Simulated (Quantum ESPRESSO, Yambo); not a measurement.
# SnS (puckered monolayer (GeS type)): G0W0 with Yambo, start to end, part 2 of 3

Aim: the G0W0 gap of SnS (puckered monolayer (GeS type)) on PBE, step by step.

Quantum ESPRESSO 7.5 and Yambo 5.3.0; PBE and many-body steps on it, plane waves. Known limits of the many-body steps: not at the basis limit; no spin-orbit coupling.

So far. Step 2 (Ground state): The gap is indirect, with the least direct gap 0.08 eV higher. Step 3 (Bands along the symmetry lines): The gap is 1.498 eV, −0.029 eV from the run before at this level.

### Step 4. Empty states on the mesh, 6×6×1 mesh, 97 bands

Level of this step: DFT, PBE, plane waves, norm-conserving pseudopotentials (Quantum ESPRESSO).

The sums over transitions need many empty states on a uniform mesh; this step solves for them.

File pw.in:

```
&control
  calculation = 'nscf'
  prefix = 'x'
  outdir = 'o'
  pseudo_dir = 'pseudo'
/
&system
  ibrav = 0
  nat = 4
  ntyp = 2
  ecutwfc = 84.0
  nbnd = 97
  force_symmorphic = .true.
/
&electrons
  conv_thr = 1e-9
  electron_maxstep = 80
  diago_full_acc = .true.
  diago_thr_init = 5e-6
/
ATOMIC_SPECIES
  Sn 118.71 Sn.upf
  S 32.06 S.upf
CELL_PARAMETERS angstrom
  4.2937691730 0.0000000000 0.0000000000
  0.0000000000 4.0838561700 0.0000000000
  0.0000000000 0.0000000000 14.0000000000
ATOMIC_POSITIONS crystal
  Sn 0.0878374001 0.0000000000 0.6015523674
  S 0.5121625999 0.5000000000 0.5825085427
  Sn 0.5878374001 0.5000000000 0.3984506735
  S 0.0121625999 0.0000000000 0.4174944982
K_POINTS automatic
  6 6 1 0 0 0
```

The run is started by

```
$ OMP_NUM_THREADS=1 mpirun -n 4 pw.x -nk 4 -in pw.in > pw.out
```

Log:

```text
[banner, memory and clock lines left out]
Program PWSCF v.7.5 starts

     Atomic positions and unit cell read from directory:
     o/x.save/

     Message from routine setup:
     using ibrav=0 with symmetry is DISCOURAGED, use correct ibrav instead

     G-vector sticks info

     bravais-lattice index     =            0
     lattice parameter (alat)  =       8.1140  a.u.
     unit-cell volume          =    1656.6615 (a.u.)^3
     number of atoms/cell      =            4
     number of atomic types    =            2
     number of electrons       =        56.00
     number of Kohn-Sham states=           97
     kinetic-energy cutoff     =      84.0000  Ry
     charge density cutoff     =     336.0000  Ry
     Exchange-correlation= PBE
                           (   1   4   3   4   0   0   0)

     celldm(1)=   8.114048  celldm(2)=   0.000000  celldm(3)=   0.000000
     celldm(4)=   0.000000  celldm(5)=   0.000000  celldm(6)=   0.000000

     crystal axes: (cart. coord. in units of alat)
               a(1) = (   1.000000   0.000000   0.000000 )
               a(2) = (   0.000000   0.951112   0.000000 )
               a(3) = (   0.000000   0.000000   3.260539 )

     reciprocal axes: (cart. coord. in units 2 pi/alat)
               b(1) = (  1.000000  0.000000  0.000000 )
               b(2) = (  0.000000  1.051401  0.000000 )
               b(3) = (  0.000000  0.000000  0.306698 )
     Pseudo is Norm-conserving + core correction, Zval = 22.0
     Generated using ONCVPSP code by D. R. Hamann
     Using radial grid of 1628 points,  6 beta functions with:
     Pseudo is Norm-conserving + core correction, Zval =  6.0
     Generated using ONCVPSP code by D. R. Hamann
     Using radial grid of 1146 points,  6 beta functions with:
     Sn               22.00   118.71000     Sn( 1.00)
     S                 6.00    32.06000     S ( 1.00)

      2 Sym. Ops. (no inversion) found

   Cartesian axes

     site n.     atom                  positions (alat units)
         1        Sn     tau(   1) = (   0.0878374   0.0000000   1.9613847  )
         2        S      tau(   2) = (   0.5121626   0.4755561   1.8992916  )
         3        Sn     tau(   3) = (   0.5878374   0.4755561   1.2991638  )
         4        S      tau(   4) = (   0.0121626   0.0000000   1.3612569  )

     number of k points=    16
                       cart. coord. in units 2pi/alat
        k(    1) = (   0.0000000   0.0000000   0.0000000), wk =   0.0555556
        k(    2) = (   0.0000000   0.1752334   0.0000000), wk =   0.1111111
        k(    3) = (   0.0000000   0.3504669   0.0000000), wk =   0.1111111
[...]
[... 4 further rows ...]
        k(   15) = (  -0.5000000   0.3504669   0.0000000), wk =   0.1111111
        k(   16) = (  -0.5000000  -0.5257003   0.0000000), wk =   0.0555556

     Dense  grid:   172389 G-vectors     FFT dimensions: (  48,  45, 160)

     The potential is recalculated from file :
     o/x.save/charge-density

     Starting wfcs are   34 randomized atomic wfcs +   63 random wfcs

     Band Structure Calculation

     End of band structure calculation

          k = 0.0000 0.0000 0.0000 ( 21545 PWs)   bands (ev):

  -128.1788-128.1787 -83.9719 -83.9719 -83.9699 -83.9698 -83.9096 -83.9095
   -20.1583 -20.1491 -20.1420 -20.1354 -20.1315 -20.1037 -20.0948 -20.0895
   -20.0806 -20.0754 -12.3292 -10.9538  -5.4126  -3.5762  -2.7412  -2.2403
    -2.1414  -0.8888  -0.8662   0.6499   2.5521   4.3024   4.5543   4.9780
[...]
24.3839

          k = 0.0000 0.1752 0.0000 ( 21535 PWs)   bands (ev):

  -128.1788-128.1787 -83.9720 -83.9719 -83.9699 -83.9699 -83.9096 -83.9095
[...]
25.0747

          k = 0.0000 0.3505 0.0000 ( 21546 PWs)   bands (ev):

  -128.1788-128.1787 -83.9720 -83.9719 -83.9699 -83.9699 -83.9096 -83.9095
[...]
21.1752  21.6495  21.8891  22.0085  22.2959  22.6465  22.6809  22.8323
    22.9232  23.2130  23.5583  23.6365  23.7185  24.2198  24.7347  24.7462
    25.1570

          k = 0.0000-0.5257 0.0000 ( 21534 PWs)   bands (ev):

     [... further k-points ...]

     highest occupied, lowest unoccupied level (ev):     0.7166    2.5521

     XML data file, pseudopotentials, collected wavefunctions
```

The job ended after 60 s (4 MPI ranks of Arm Neoverse V2, shared host; peak memory 1.1 GiB; 4 min of CPU time).

This step gave:

* gap: 1.836 eV
* k of the valence top: 0.3333, 0, 0
* k of the conduction bottom: 0, 0, 0
* least direct gap: 1.902 eV
* k points computed: 16
* lowest point of the top converged band, above the valence top: 23.67 eV

On this mesh the gap is 1.836 eV. The earlier step found 1.527 eV, so this mesh misses an edge.

### Step 5. Conversion and set-up

This step: Yambo 5.3.0; conversion and set-up on PBE, plane waves, norm-conserving pseudopotentials.

The states are converted to the many-body program's format and the q mesh is built.

The run is started by

```
$ (cd o/x.save; p2y > p2y.log; mv SAVE ../..); yambo > setup.log
```

Log:

```text
 Yambo, version 5.3.0

 [02] CORE Variables Setup
 =========================

  [02.01] Unit cells
  ==================

  Cell kind             :  Unknown
  Atoms in the cell     :  Sn  S
  number of Sn atoms    :  2
  number of S  atoms    :  2

  List of atomic masses
  Mass of Sn    :  118.7100
  Mass of S     :  32.06000

  List of atomic coordinates    : [cc]
  Sn1       :   0.71272   0.00000  15.91477  order 1
  Sn2       :   4.76974   3.85868  10.54148  order 3
  S1       :   4.15571   3.85868  15.41094  order 2
  S2       :   0.09869   0.00000  11.04530  order 4

  Alat factors          :   8.11405   7.71737  26.45617 [a.u.]
  Direct lattice volume :   1656.66    [a.u.]
  Direct lattice vectors:  A[ 1 ]  A[ 2 ]  A[ 3 ]
   A[ 1 ]:  1.000000  0.000000  0.000000  [iru]
   8.114048  0.000000  0.000000  [cc]
   A[ 2 ]:  0.000000  1.000000  0.000000  [iru]
   0.000000  7.717370  0.000000  [cc]
   A[ 3 ]:  0.000000  0.000000  1.000000  [iru]
    0.00000   0.00000  26.45617  [cc]

  Recip. lattice volume :  0.149729 [a.u.]
  Recip. lattice vectors:  B[ 1 ]  B[ 2 ]  B[ 3 ]
   B[ 1 ]:  1.000000  0.000000  0.000000  [iku]
   0.774359  0.000000  0.000000  [cc]
   B[ 2 ]:  0.000000  1.000000  0.000000  [iku]
   0.000000  0.814162  0.000000  [cc]
   B[ 3 ]:  0.000000  0.000000  1.000000  [iku]
   0.000000  0.000000  0.237494  [cc]

  [02.02] Symmetries
  ==================

  Inversion symmetry    : yes
  Spatial inversion     : no
  Inversion index       :  3
  K-space Time-reversal : yes
  Magnetic symmetries   : no
  Time-reversal derived K-space symmetries:   3   4
  Group table correct   : yes
  Symmetries units      :  [cc]

   [S 1]:  1.000000  0.000000  0.000000  0.000000  1.000000  0.000000  0.000000  0.000000  1.000000
   [S 2]:  1.000000  0.000000  0.000000  0.000000 -1.000000  0.000000  0.000000  0.000000  1.000000
   [S*3]: -1.000000 -0.000000 -0.000000 -0.000000 -1.000000 -0.000000 -0.000000 -0.000000 -1.000000
   [S*4]: -1.000000 -0.000000 -0.000000 -0.000000  1.000000 -0.000000 -0.000000 -0.000000 -1.000000

  [02.03] Reciprocal space
  ========================

  nG shells         :  22695
  nG charge         :  172389
  nG WFs            :  25547
  nC WFs            :  21565
  G-vecs. in first 80 shells:  [ Number ]
    1   3   5   7   9  13  15  19  23
    27   29   33   37   41   49   51   59   63
    67   75   79   81   85   93   95   99  103
[...]
349   353   361   365   367   375   383   387
  ...
  Shell energy in first 80 shells:  [ mHa ]
[...]
2076.76      2104.73      2136.34      2214.53      2235.74      2284.34      2330.58      2340.98      2436.16
    2524.98      2545.96      2553.18      2581.15      2584.16      2615.77      2637.79      2640.80      2698.34
    2707.60      2726.54      2778.80      2811.15      2820.17      2912.58      2915.59      2952.16
  ...

  [02.04] K-grid lattice
[...]
K [15]         [rlu]: -0.500000  0.333333  0.000000
         WF components:  21542
  K [16]         [rlu]: -0.500000 -0.500000  0.000000
         WF components:  21556

  [02.05] Energies & Occupations
  ==============================

  [X] === General ===
  [X] Electronic Temperature                        :  0.000000  0.000000 [eV K]
  [X] Bosonic    Temperature                        :  0.000000  0.000000 [eV K]
  [X] Finite Temperature mode                       : no
  [X] El. density                                   :  0.22811E+24 [cm-3]
  [X] Fermi Level                                   :  0.716588 [eV]

  [X] === Gaps and Widths ===
  [X] Conduction Band Min                           :  1.835510 [eV]
  [X] Valence Band Max                              :  0.000000 [eV]
  [X] Filled Bands                                  :  28
  [X] Empty Bands                                   :   29   97
  [X] Direct Gap                                    :  1.902197 [eV]
  [X] Direct Gap localized at k                     :  1
  [X] Indirect Gap                                  :  1.835510 [eV]
  [X] Indirect Gap between kpts                     :   9   1
  [X] Last valence band width                       :  1.374290 [eV]
  [X] 1st conduction band width                     :  1.935384 [eV]

  E @ K [ 1]:  [eV]
  -128.8953 -128.8953  -84.6885  -84.6885  -84.6865  -84.6864  -84.6262  -84.6261
[...]
occ @ K [ 1]
[...]
E @ K [ 2]:  [eV]
[...]
occ @ K [ 2]
[...]
E @ K [ 3]:  [eV]
[...]
occ @ K [ 3]
[...]
E @ K [ 8]:  [eV]
[...]
occ @ K [ 8]
[...]
E @ K [ 9]:  [eV]
[...]
occ @ K [ 9]
[...]
E @ K [10]:  [eV]
[...]
occ @ K [10]
[...]
E @ K [11]:  [eV]
[...]
occ @ K [11]
[...]
E @ K [12]:  [eV]
[...]
occ @ K [12]
[...]
E @ K [13]:  [eV]
[...]
occ @ K [13]
[...]
E @ K [14]:  [eV]
[...]
occ @ K [14]
[...]
E @ K [15]:  [eV]
[...]
occ @ K [15]
[...]
E @ K [16]:  [eV]
[...]
occ @ K [16]
[...]
0.000000  0.000000  0.000000  0.000000  0.000000  0.000000  0.000000  0.000000
   0.000000  0.000000  0.000000  0.000000  0.000000  0.000000  0.000000  0.000000

 [03] Transferred momenta grid and indexing
 ==========================================

 IBZ Q-points                                      :  16
 BZ  Q-points                                      :   36

 K/Q-points units:
 rlu = crystal or reduced units; cc = cartesian coordinates; iku = interal k-units

 Q [ 1]         [rlu]:  0.000000  0.000000  0.000000
 Q [ 2]         [rlu]:  0.000000  0.166667  0.000000
 Q [ 3]         [rlu]:  0.000000  0.333333  0.000000
[...]
Q [ 8]         [rlu]:  0.166667 -0.500000  0.000000
 Q [ 9]         [rlu]:  0.333333  0.000000  0.000000
 Q [10]         [rlu]:  0.333333  0.166667  0.000000
     [... 4 further rows ...]
 Q [15]         [rlu]: -0.500000  0.333333  0.000000
 Q [16]         [rlu]: -0.500000 -0.500000  0.000000

  [03.01] X indexes
  =================

   [03.01.01] Sigma indexes
   ========================

 [06] Game Over & Game summary
```

Hardware: 1 MPI rank.

[end of part 2 of 3]

[Paths, hosts, dates, memory and timing lines, banners, echoed tables and standing remarks are left out of the program output.]

[Logs are printed without paths, hosts, clocks, repeated set-up lines and the standing remarks that a program may print on its own settings, such as how far it seeks lower states.]

[Runs of the session that timed out or met a known fault of the program may be left out.]

[Hosts, paths, dates, database ids (printed as entryN), source tags and the programs' standing remarks are cut or masked in the printed files.]
